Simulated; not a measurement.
## Lattice dynamics of (YN)1(CdO)3 [001] superlattice, started as rocksalt type

Wanted: phonon frequencies of (YN)1(CdO)3 [001] superlattice, started as rocksalt type and what follows from them.

Method: DFT LDA, scalar-relativistic, plane waves, PAW.

The structure was built from a prototype and need not be the compound's stable phase.

### 1. Starting point

It takes space group P4/mmm (No. 123, tetragonal). Conventional cell: a = 3.352 Å, b = 3.352 Å, c = 9.480 Å, α = 90.00°, β = 90.00°, γ = 90.00°. Nearest to Cd lie 5 O at 2.37 Å and 1 N at 2.37 Å. Nearest to Cd lie 6 O at 2.37 Å. Nearest to N lie 4 Y at 2.37 Å and 2 Cd at 2.37 Å. Nearest to O lie 5 Cd at 2.37 Å and 1 Y at 2.37 Å. O has 6 Cd at 2.37 Å nearest. Nearest to Y lie 4 N at 2.37 Å and 2 O at 2.37 Å. Farther neighbours and most contacts between anions are not listed.

As a file:

```cif
data_structure
_symmetry_space_group_name_H-M 'P 1'
_symmetry_Int_Tables_number 1
_cell_length_a 3.3517
_cell_length_b 3.3517
_cell_length_c 9.4800
_cell_angle_alpha 90.000
_cell_angle_beta 90.000
_cell_angle_gamma 90.000
_cell_volume 106.50
loop_
_atom_site_label
_atom_site_type_symbol
_atom_site_fract_x
_atom_site_fract_y
_atom_site_fract_z
_atom_site_occupancy
Cd1 Cd 0.50000 0.50000 0.25000 1
Cd2 Cd 0.00000 0.00000 0.50000 1
Cd3 Cd 0.50000 0.50000 0.75000 1
N4 N 0.50000 0.50000 0.00000 1
O5 O 0.00000 0.00000 0.25000 1
O6 O 0.50000 0.50000 0.50000 1
O7 O 0.00000 0.00000 0.75000 1
Y8 Y 0.00000 0.00000 0.00000 1
```

### 2. Bringing the structure to rest

Harmonic phonons are second derivatives at a point where the forces vanish, and they are wanted at zero stress, so atoms and cell are relaxed first.

The input, input.yaml:

```yaml
crystal:
  lattice:
    - [2.37, 2.37, 0.0]
    - [-2.37, 2.37, 0.0]
    - [0.0, 0.0, 9.48]
  atoms:
    - { symbol: Cd, position: [0.5, 0.5, 0.25] }
    - { symbol: Cd, position: [0.0, 0.0, 0.5] }
    - { symbol: Cd, position: [0.5, 0.5, 0.75] }
    - { symbol: "N", position: [0.5, 0.5, 0.0] }
    - { symbol: O, position: [0.0, 0.0, 0.25] }
    - { symbol: O, position: [0.5, 0.5, 0.5] }
    - { symbol: O, position: [0.0, 0.0, 0.75] }
    - { symbol: "Y", position: [0.0, 0.0, 0.0] }
kpoints:
  mp_grid: { grid: [10, 10, 4] }
hamiltonian:
  xc: lda
scf:
  occupations: { method: gaussian, width: 0.1 }
output:
  forces: true
  stress: true
  eigenvalues: true
relax:
  adjacent_minimum: "off"
  f_tol: 0.005
  max_steps: 80
  cell: { stress_tol: 0.05 }
```

Launch:

```
$ dft run input.yaml --threads 8 --pin off --max-ram 14336MiB --backend cpu --events-out ev --progress --plain --runs-dir out
```

Numbers of over 12 decimals in the logs are rounded to 6 here.

Output:

```text
Engine: dft, aarch64-unknown-linux-gnu
Pseudopotentials: kind: paw
Pseudopotential: Cd, paw, valence charge 20, recommended cutoff 420 eV (normal), Cd.paw
Pseudopotential: N, paw, valence charge 5, recommended cutoff 420 eV (normal), N.paw
Pseudopotential: O, paw, valence charge 6, recommended cutoff 420 eV (normal), O.paw
Pseudopotential: Y, paw, valence charge 11, recommended cutoff 420 eV (normal), Y.paw
Functional definition: SPW92
  exchange = slater_x
  correlation = pw_c
Crystal: 8 atoms, lattice volume = 106.496 Å³
Basis set: ecut = 420 eV, 2111 PW (Γ)
Bands: 57, of which v1, the nominal top of the filled ones, is band 47 counted from 1 (46 counted from 0)
Symmetry: 16 space group operations
Space group: P4/mmm (ITA 123), of the structure as read, at distance tolerance 4.7e-5 Å
k-points: 63 of 400
Non-local potential: Cd, projectors of the file, l = 0: 3, l = 1: 2, l = 2: 2, l = 3: 1
Non-local potential: N, projectors of the file, l = 0: 2, l = 1: 2, l = 2: 1
Non-local potential: O, projectors of the file, l = 0: 2, l = 1: 2, l = 2: 1
Non-local potential: Y, projectors of the file, l = 0: 3, l = 1: 2, l = 2: 2, l = 3: 1
PAW form: soft (Blöchl's): semilocal exchange-correlation on the pseudo side does not see the compensation charge
PAW frozen core: Cd, regenerated for the run's functional, and the local potential with it (the file was generated under x = pbe(κ = 0.804, μ = 0.219515), c = pbe(β = 0.066725))
PAW frozen core: N, regenerated for the run's functional, and the local potential with it (the file was generated under x = pbe(κ = 0.804, μ = 0.219515), c = pbe(β = 0.066725))
PAW frozen core: O, regenerated for the run's functional, and the local potential with it (the file was generated under x = pbe(κ = 0.804, μ = 0.219515), c = pbe(β = 0.066725))
PAW frozen core: Y, regenerated for the run's functional, and the local potential with it (the file was generated under x = pbe(κ = 0.804, μ = 0.219515), c = pbe(β = 0.066725))
PAW one-centre angular grid: Cd, 590 points (default); XC on 64 Gauss nodes
PAW one-centre angular grid: N, 110 points (default); XC on 64 Gauss nodes
PAW one-centre angular grid: O, 110 points (default); XC on 64 Gauss nodes
PAW one-centre angular grid: Y, 590 points (default); XC on 64 Gauss nodes
Initial density: superposition of atomic densities (neutral atoms: chi_scale 0, normalization atom), corrected by the library's trained network
Initial wavefunctions: pseudopotential atomic-orbital guess
Functional: x = slater, c = lda
SCF iter   1: F=—  HF=-30141.675172 eV  |F-HF|=—  |Δ(HF+E_count)|=         —  Δρ=1.82e-2  dr2=3.25e-1  ethr=1.77e-3  ⟨swp⟩=5.9  Hψ=12186  notcnv=0  defer=28
preconditioner: auto → Resta (q_TF=auto, 2.672 Å⁻¹)  ε∞=5.9  [insulator: Δε(μ)=0.126 eV  Ē_g=13.343 eV  σ=0.100 eV  W_gap=0.63  n_scr=32 (ndim 8)  ℏωp=29.7 eV  f_vac=0.000  D(μ)=0.20/eV (n_scr^D=0)  ε∞_Penn≈5.9]
SCF iter   2: F=—  HF=-30141.604138 eV  |F-HF|=—  |Δ(HF+E_count)|=   7.10e-2  Δρ=7.16e-3  dr2=5.80e-2  ethr=3.45e-4  ⟨swp⟩=2.5  Hψ=5525  notcnv=0  defer=153
SCF iter   3: F=—  HF=-30141.589872 eV  |F-HF|=—  |Δ(HF+E_count)|=   1.43e-2  Δρ=1.46e-3  dr2=1.70e-3  ethr=6.17e-5  ⟨swp⟩=2.1  Hψ=4436  notcnv=0  defer=153
SCF iter   4: F=—  HF=-30141.589389 eV  |F-HF|=—  |Δ(HF+E_count)|=   4.84e-4  Δρ=3.28e-4  dr2=1.27e-4  ethr=1.80e-6  ⟨swp⟩=2.3  Hψ=4738  notcnv=0  defer=153
SCF iter   5: F=—  HF=-30141.589356 eV  |F-HF|=—  |Δ(HF+E_count)|=   3.24e-5  Δρ=8.37e-5  dr2=5.00e-6  ethr=1.35e-7  ⟨swp⟩=2.1  Hψ=4971  notcnv=0  defer=153
SCF iter   6: F=—  HF=-30141.589373 eV  |F-HF|=—  |Δ(HF+E_count)|=   1.64e-5  Δρ=1.14e-5  dr2=2.09e-7  ethr=5.32e-9  ⟨swp⟩=2.7  Hψ=5834  notcnv=0  defer=153
SCF iter   7: F=-30141.589373 eV  HF=-30141.589373 eV  |F-HF|=1.24e-8  |Δ(HF+E_count)|=   1.78e-8  Δρ=2.94e-6  dr2=1.78e-8  ethr=1.06e-10  ⟨swp⟩=9.2  Hψ=12666  notcnv=0
SCF 1 converged in 7 iterations: F = -30141.589373 eV  dr2 = 1.78e-8
  greatest PAW one-centre occupation: 1.000 electrons in one spin orbital (limit 2), on the Cd atom at site 2 (counted from 0), in its partial waves of l = 0
relax step   1: F+E_penalty+E_count = -30141.58937258 eV  Δ(F+E_penalty+E_count) = +0.000e0 eV  max|allowed force component| = 5.344e-2 eV/Å  Δτ_max = 0.0000 Å  P = -5.244 GPa  Ω = 106.496 Å³  (7 SCF iters, dr2 threshold 1.00e-7 eV, accepted)
Crystal: 8 atoms, lattice volume = 101.159 Å³
Basis set: ecut = 420 eV, 2007 PW (Γ)
Initial density: handed on by an earlier stage of this run
Initial wavefunctions: those handed on with the density
iter 1 solved again at ethr=2.01e-4 eV; its pass at ethr=3.10e-3 eV (dr2=1.89e-1 eV) is discarded
SCF iter   1: F=—  HF=-30141.743313 eV  |F-HF|=—  |Δ(HF+E_count)|=         —  Δρ=7.58e-3  dr2=1.90e-1  ethr=2.01e-4  ⟨swp⟩=1.3  Hψ=15615  notcnv=0
preconditioner: auto → Resta (q_TF=auto, 2.695 Å⁻¹)  ε∞=5.9  [insulator: Δε(μ)=0.385 eV  Ē_g=13.689 eV  σ=0.100 eV  W_gap=0.76  n_scr=30 (ndim 8)  ℏωp=30.4 eV  f_vac=0.000  D(μ)=0.13/eV (n_scr^D=0)  ε∞_Penn≈5.9]
SCF iter   2: F=—  HF=-30141.716487 eV  |F-HF|=—  |Δ(HF+E_count)|=   2.68e-2  Δρ=3.59e-3  dr2=7.14e-2  ethr=2.01e-4  ⟨swp⟩=1.6  Hψ=3701  notcnv=0
SCF iter   3: F=—  HF=-30141.701095 eV  |F-HF|=—  |Δ(HF+E_count)|=   1.54e-2  Δρ=8.36e-4  dr2=1.99e-3  ethr=7.60e-5  ⟨swp⟩=1.5  Hψ=4251  notcnv=0  defer=30
SCF iter   4: F=—  HF=-30141.700570 eV  |F-HF|=—  |Δ(HF+E_count)|=   5.25e-4  Δρ=2.91e-4  dr2=1.06e-4  ethr=2.12e-6  ⟨swp⟩=2.0  Hψ=5202  notcnv=0  defer=30
SCF iter   5: F=—  HF=-30141.700561 eV  |F-HF|=—  |Δ(HF+E_count)|=   9.04e-6  Δρ=1.20e-4  dr2=1.06e-5  ethr=1.13e-7  ⟨swp⟩=2.0  Hψ=6176  notcnv=0  defer=30
SCF iter   6: F=-30141.700557 eV  HF=-30141.700557 eV  |F-HF|=1.74e-7  |Δ(HF+E_count)|=   3.48e-6  Δρ=2.24e-5  dr2=4.27e-7  ethr=8.51e-10  ⟨swp⟩=7.9  Hψ=16058  notcnv=0
SCF 2 converged in 6 iterations: F = -30141.700557 eV  dr2 = 4.27e-7
relax step   2: F+E_penalty+E_count = -30141.70055717 eV  Δ(F+E_penalty+E_count) = -1.112e-1 eV  max|allowed force component| = 1.866e-1 eV/Å  Δτ_max = 0.0062 Å  P = +3.002 GPa  Ω = 101.159 Å³  energy of the carried Pulay correction = +2.005e-2 eV  (6 SCF iters, dr2 threshold 8.00e-7 eV, accepted)
Crystal: 8 atoms, lattice volume = 102.390 Å³
Basis set: ecut = 420 eV, 2023 PW (Γ)
iter 1 solved again at ethr=1.46e-5 eV; its pass at ethr=3.10e-3 eV (dr2=1.37e-2 eV) is discarded
SCF iter   1: F=—  HF=-30141.728729 eV  |F-HF|=—  |Δ(HF+E_count)|=         —  Δρ=2.56e-3  dr2=1.40e-2  ethr=1.46e-5  ⟨swp⟩=2.0  Hψ=15426  notcnv=0
[...]
relax step   4: F+E_penalty+E_count = -30141.74078077 eV  Δ(F+E_penalty+E_count) = -1.499e-2 eV  max|allowed force component| = 5.111e-2 eV/Å  Δτ_max = 0.0136 Å  P = +0.028 GPa  Ω = 102.935 Å³  energy of the carried Pulay correction = +1.326e-2 eV  (8 SCF iters, dr2 threshold 8.00e-7 eV, accepted)
[...]
relax step   5: F+E_penalty+E_count = -30141.74138491 eV  Δ(F+E_penalty+E_count) = -6.041e-4 eV  max|allowed force component| = 1.033e-2 eV/Å  Δτ_max = 0.0021 Å  P = +0.001 GPa  Ω = 103.007 Å³  energy of the carried Pulay correction = +1.299e-2 eV  (6 SCF iters, dr2 threshold 4.99e-7 eV, accepted)
[...]
relax step   6: F+E_penalty+E_count = -30141.74138844 eV  Δ(F+E_penalty+E_count) = -3.523e-6 eV  max|allowed force component| = 9.163e-3 eV/Å  Δτ_max = 0.0017 Å  P = +0.003 GPa  Ω = 103.008 Å³  energy of the carried Pulay correction = +1.299e-2 eV  (6 SCF iters, dr2 threshold 6.67e-9 eV, accepted)
[...]
relax step   7: F+E_penalty+E_count = -30141.74138559 eV  Δ(F+E_penalty+E_count) = +2.850e-6 eV  max|allowed force component| = 4.044e-4 eV/Å  Δτ_max = 0.0008 Å  P = -0.001 GPa  Ω = 103.010 Å³  energy of the carried Pulay correction = +1.298e-2 eV  (6 SCF iters, dr2 threshold 5.25e-9 eV, accepted)
[...]
relax step   8: F+E_penalty+E_count = -30141.73362854 eV  Δ(F+E_penalty+E_count) = +7.757e-3 eV  max|allowed force component| = 1.114e-3 eV/Å  Δτ_max = 0.0000 Å  P = -0.122 GPa  Ω = 103.010 Å³  stress off target by 3.11e-1 GPa  SCF on the basis re-selected at this cell (its energy is not comparable with the rows above)  (6 SCF iters)
[...]
relax step   9: F+E_penalty+E_count = -30141.73393978 eV  Δ(F+E_penalty+E_count) = -3.112e-4 eV  max|allowed force component| = 2.292e-3 eV/Å  Δτ_max = 0.0004 Å  P = -0.003 GPa  Ω = 102.958 Å³  energy of the carried Pulay correction = +1.780e-4 eV  (6 SCF iters, dr2 threshold 2.42e-7 eV, accepted)
iter 1 solved again at ethr=3.33e-8 eV; its pass at ethr=3.10e-3 eV (dr2=3.13e-5 eV) is discarded
SCF iter   1: F=—  HF=-30141.733751 eV  |F-HF|=—  |Δ(HF+E_count)|=         —  Δρ=9.80e-6  dr2=1.30e-8  ethr=3.33e-8  ⟨swp⟩=3.3  Hψ=21212  notcnv=0
preconditioner: auto → Resta (q_TF=auto, 2.687 Å⁻¹)  ε∞=5.9  [insulator: Δε(μ)=0.149 eV  Ē_g=13.641 eV  σ=0.100 eV  W_gap=0.70  n_scr=30 (ndim 8)  ℏωp=30.2 eV  f_vac=0.000  D(μ)=0.20/eV (n_scr^D=0)  ε∞_Penn≈5.9]
SCF iter   2: F=—  HF=-30141.733755 eV  |F-HF|=—  |Δ(HF+E_count)|=   4.31e-6  Δρ=5.01e-6  dr2=3.12e-9  ethr=1.38e-11  ⟨swp⟩=2.8  Hψ=6432  notcnv=0
SCF iter   3: F=—  HF=-30141.733755 eV  |F-HF|=—  |Δ(HF+E_count)|=   3.35e-9  Δρ=5.91e-7  dr2=8.80e-11  ethr=3.32e-12  ⟨swp⟩=1.9  Hψ=3800  notcnv=0
iter 4 did not close the SCF: its close was put off for the readings that it lacked (scf_convergence_deferred on its scf_iter line)
SCF iter   4: F=-30141.733755 eV  HF=-30141.733755 eV  |F-HF|=0.00e0  |Δ(HF+E_count)|=  4.00e-11  Δρ=9.09e-8  dr2=1.18e-11  ethr=1.00e-12  ⟨swp⟩=1.0  Hψ=3591  notcnv=0
iter 5 did not close the SCF: its close was put off for the readings that it lacked (scf_convergence_deferred on its scf_iter line)
SCF iter   5: F=-30141.733755 eV  HF=-30141.733755 eV  |F-HF|=1.09e-11  |Δ(HF+E_count)|=  7.28e-12  Δρ=3.28e-8  dr2=1.66e-12  ethr=1.00e-12  ⟨swp⟩=1.0  Hψ=3591  notcnv=0
iter 6 did not close the SCF: its close was put off for the readings that it lacked (scf_convergence_deferred on its scf_iter line)
SCF iter   6: F=-30141.733755 eV  HF=-30141.733755 eV  |F-HF|=3.64e-12  |Δ(HF+E_count)|=  3.64e-12  Δρ=1.41e-8  dr2=1.88e-13  ethr=1.00e-12  ⟨swp⟩=1.0  Hψ=3591  notcnv=0
iter 7 did not close the SCF: its close was put off for the readings that it lacked (scf_convergence_deferred on its scf_iter line)
SCF iter   7: F=-30141.733755 eV  HF=-30141.733755 eV  |F-HF|=1.46e-11  |Δ(HF+E_count)|=  1.09e-11  Δρ=2.84e-9  dr2=1.25e-14  ethr=1.00e-12  ⟨swp⟩=1.0  Hψ=3591  notcnv=0
SCF iter   8: F=-30141.733755 eV  HF=-30141.733755 eV  |F-HF|=7.28e-12  |Δ(HF+E_count)|=    0.00e0  Δρ=7.67e-10  dr2=6.93e-16  ethr=1.00e-12  ⟨swp⟩=1.0  Hψ=7454  notcnv=0
SCF 10 converged in 8 iterations: F = -30141.733755 eV  dr2 = 6.93e-16
relax step  10: F+E_penalty+E_count = -30141.73375503 eV  Δ(F+E_penalty+E_count) = +1.848e-4 eV  max|allowed force component| = 2.336e-3 eV/Å  Δτ_max = 0.0000 Å  P = -0.005 GPa  Ω = 102.958 Å³  stress off target by 1.60e-2 GPa  SCF on the basis re-selected at this cell (its energy is not comparable with the rows above)  (8 SCF iters)
basis re-selected at this cell: Δ(F+E_penalty+E_count) = +1.848e-4 eV, ΔP = -0.002 GPa vs the last step (what re-selecting the basis moved, of the pressure what is left beyond the Pulay correction that the steps carried, after the strain that the cell walked since its last selection, with what the two solves' SCF thresholds leave and, on support functions, any second-order correction that the steps lacked; it is no m [...]
SCF converged after 8 iterations
Free energy (F): -30141.733755 eV
Harris-Foulkes:  -30141.733755 eV  (|F-HF|=7.28e-12)
Internal energy: -30141.732736 eV  (E = F + TS)
E sigma→0 (E₀):  -30141.733246 eV
Entropy (-TS):   -0.001019 eV (-0.127 meV/atom)
Fermi energy:    13.421715 eV
--- Per-component energies (eV) ---
  E_band       = -1087.802360
  E_kinetic    = 2478.061700
  E_local      = -10623.336180  (includes V_loc(G=0)·N_el)
  E_nonlocal   = 378.949487
  E_hartree    = 4859.119657
  E_xc         = -977.975569
  E_vxc        = -1221.997935  (∫ρ·V_xc dr)
  E_paw        = -15129.802329  (= ΣΔE_a)
  E_vpaw       = -1817.726166  (= ΣTr[D̂ρ^β])
  E_aug_tail   = 0.007418  (compensation charges beyond the density's cutoff)
  E_ewald      = -11129.757022
  E_core_change = 3.000101  (= ΣΔE_core)
  E_smearing   = -0.001019  (= −TS)
  E_closure    = -0.000000  (closes the sum)
  Σ components = -30141.733755   (vs F -30141.733755, Δ=0.00e0)
--- Forces (eV/Å), atoms counted from 1 ---
  atom   1  Cd     0.00000000     0.00000000     0.00018508
  atom   2  Cd     0.00000000     0.00000000     0.00000000
  atom   3  Cd     0.00000000     0.00000000    -0.00018508
  atom   4  N     -0.00000000    -0.00000000     0.00000000
  atom   5  O      0.00000000     0.00000000     0.00233553
  atom   6  O      0.00000000     0.00000000     0.00000000
  atom   7  O      0.00000000     0.00000000    -0.00233553
  atom   8  Y     -0.00000000    -0.00000000     0.00000000
  max |Σ_I F_I| component: 4.34e-19 eV/Å
--- Stress (GPa, compression-positive) ---
        0.001195      -0.000000       0.000000
        0.000000       0.001195       0.000000
        0.000000       0.000000      -0.015978
  P = ⅓ Tr σ = -0.0045 GPa (-0.045 kbar)
--- Band table (eV; the first three rows and the last of 63) ---
  k-point 0: bands = [... 43 lower, 11.1776, 11.4227, 12.9781, 13.3590, 13.3590, 14.6483, 16.3270, 17.3135, ... 6 higher]
  k-point 1: bands = [... 43 lower, 11.1606, 11.1606, 13.3565, 13.3565, 13.7249, 14.6483, 16.0052, 17.3182, ... 6 higher]
  k-point 2: bands = [... 43 lower, 11.1405, 11.1405, 13.3543, 13.3543, 14.6483, 14.8704, 15.0637, 17.4380, ... 6 higher]
  k-point 62: bands = [... 43 lower, 10.8582, 11.3558, 12.7834, 12.7834, 16.7047, 16.7047, 17.4831, 17.7727, ... 6 higher]
--- Relaxed structure (8 steps of the walk, 8 accepted, 2 SCFs on fresh bases) ---
  F+E_penalty+E_count = -30141.73375503 eV   max|allowed force component| = 2.336e-3 eV/Å   (the final SCF, on the basis selected at the relaxed cell)
  cell:  # Å, volume = 102.9579 Å³
    - [2.385568, 2.385568, 0.0]
    - [-2.385568, 2.385568, 0.0]
    - [0.0, 0.0, 9.045783]
  atoms:
    - { symbol: Cd, position: [0.5, 0.5, 0.251186] }
    - { symbol: Cd, position: [0, 0, 0.500000] }
    - { symbol: Cd, position: [0.5, 0.5, 0.748814] }
    - { symbol: N, position: [0.5, 0.5, 0] }
    - { symbol: O, position: [0, 0, 0.252950] }
    - { symbol: O, position: [0.5, 0.5, 0.500000] }
    - { symbol: O, position: [0, 0, 0.747050] }
    - { symbol: Y, position: [0, 0, 0] }
```

Wall time 28 s (8 threads of Arm Neoverse V1, shared host); peak memory 0.76 GiB; 3.5 min of CPU time.

Step by step:

| step | energy less that of the first step (eV) | largest force component (eV/Å) | pressure (GPa) | volume (Å³) |
| --- | --- | --- | --- | --- |
| 1 | 0.0000 | 0.0534 | -5.24 | 106.50 |
| 2 | -0.1112 | 0.1866 | 3.00 | 101.16 |
| 3 | -0.1364 | 0.0612 | 0.82 | 102.39 |
| 4 | -0.1514 | 0.0511 | 0.03 | 102.93 |
| 5 | -0.1520 | 0.0103 | 0.00 | 103.01 |
| 6 | -0.1520 | 0.0092 | 0.00 | 103.01 |
| 7 | -0.1520 | 0.0004 | 0.00 | 103.01 |
| 8* | -0.1443 | 0.0011 | -0.12 | 103.01 |
| 9 | -0.1446 | 0.0023 | 0.00 | 102.96 |
| 10* | -0.1444 | 0.0023 | 0.00 | 102.96 |

Relaxation steps marked * repeat the geometry before them on a plane-wave basis chosen anew for their cell, so energy and pressure can jump there.

Forces are held to the 16 operations that the run works with; a distortion that breaks them can't arise in this run.

| conventional cell, symmetrised | before | after | change |
| --- | --- | --- | --- |
| a (Å) | 3.352 | 3.374 | +0.7 % |
| b (Å) | 3.352 | 3.374 | +0.7 % |
| c (Å) | 9.480 | 9.046 | -4.6 % |
| volume (Å³/atom) | 13.31 | 12.87 | -3.3 % |

The atoms that moved most (Å, as changes of fractional coordinates times the final cell):

| atom | dx | dy | dz | length |
| --- | --- | --- | --- | --- |
| O7 | 0.000 | 0.000 | -0.027 | 0.027 |
| O5 | 0.000 | 0.000 | 0.027 | 0.027 |
| Cd3 | 0.000 | 0.000 | -0.011 | 0.011 |
| Cd1 | 0.000 | 0.000 | 0.011 | 0.011 |

Final coordinates:

```
Cd N O Y
1.0
     2.38557    2.38557    0.00000
    -2.38557    2.38557    0.00000
     0.00000    0.00000    9.04578
Cd N O Y
3 1 3 1
Cartesian
  0.0000 2.3856 2.2722
  0.0000 0.0000 4.5229
  0.0000 2.3856 6.7736
  0.0000 2.3856 0.0000
  0.0000 0.0000 2.2881
  0.0000 2.3856 4.5229
  0.0000 0.0000 6.7577
  0.0000 0.0000 0.0000
```

This step gave:

- pressure: -0.004530 GPa
- volume per atom: 12.87 Å³
- gap on the k-mesh: 0 eV

In this step the volume went from 13.31 to 12.87 Å³/atom.

### 3. Relaxing to small forces for the phonons

Phonons need a cell at rest on their own settings, so the relaxation is repeated with tight tolerances on forces and stress, using the mesh and the filling of the phonon run that follows.

The input, input.yaml:

```yaml
crystal:
  lattice:
    - [2.3855680165, 2.3855680165, 0.0]
    - [-2.3855680165, 2.3855680165, 0.0]
    - [0.0, 0.0, 9.0457834973]
  atoms:
    - { symbol: Cd, position: [0.5, 0.5, 0.2511863308] }
    - { symbol: Cd, position: [0.0, 0.0, 0.5] }
    - { symbol: Cd, position: [0.5, 0.5, 0.7488136692] }
    - { symbol: "N", position: [0.5, 0.5, 0.0] }
    - { symbol: O, position: [0.0, 0.0, 0.2529496842] }
    - { symbol: O, position: [0.5, 0.5, 0.5] }
    - { symbol: O, position: [0.0, 0.0, 0.7470503158] }
    - { symbol: "Y", position: [0.0, 0.0, 0.0] }
kpoints:
  mp_grid: { grid: [12, 12, 4] }
hamiltonian:
  xc: lda
scf:
  occupations: { method: methfessel_paxton, width: 0.15 }
output:
  forces: true
  stress: true
  eigenvalues: true
relax:
  adjacent_minimum: "off"
  f_tol: 0.001
  max_steps: 60
  cell: { stress_tol: 0.01 }
```

Output:

```text
[...]
Crystal: 8 atoms, lattice volume = 102.958 Å³
Basis set: ecut = 420 eV, 1999 PW (Γ)
Bands: 57, of which v1, the nominal top of the filled ones, is band 47 counted from 1 (46 counted from 0)
Symmetry: 16 space group operations
[...]
k-points: 84 of 576
[...]
cell:  # Å, volume = 102.9573 Å³
    - [2.385427, 2.385427, 0.0]
    - [-2.385427, 2.385427, 0.0]
    - [0.0, 0.0, 9.046802]
  atoms:
    - { symbol: Cd, position: [0.5, 0.5, 0.251230] }
    - { symbol: Cd, position: [0, 0, 0.5] }
    - { symbol: Cd, position: [0.5, 0.5, 0.748770] }
    - { symbol: N, position: [0.5, 0.5, 0] }
    - { symbol: O, position: [0, 0, 0.252938] }
    - { symbol: O, position: [0.5, 0.5, 0.5] }
    - { symbol: O, position: [0, 0, 0.747062] }
    - { symbol: Y, position: [0, 0, 0] }
[key lines of the parts left out:]
SCF converged after 6 iterations
Free energy (F): -30141.733315 eV
Fermi energy:    13.362673 eV
P = ⅓ Tr σ = 0.0011 GPa (0.011 kbar)
```

It took 21 s on 8 threads; peak memory 0.81 GiB; 2.7 min of CPU time.

Little changed from the start: no atom moved by 0.005 Å and no cell edge by 0.1 %.

Numbers from this step:

| Quantity | Value |
| --- | --- |
| pressure | 0.001147 GPa |

The largest force component left is 0.39 meV/Å and the pressure is 0.001 GPa, within the tolerances set. The cell now holds 12.87 Å³/atom.

(Continued in part 2 of 2.)

[Logs are printed without paths, hosts, clocks, repeated set-up lines and the standing remarks that a program may print on its own settings, such as how far it seeks lower states.]

[Hosts, paths, dates, database ids (printed as entryN), source tags and the programs' standing remarks are cut or masked in the printed files.]
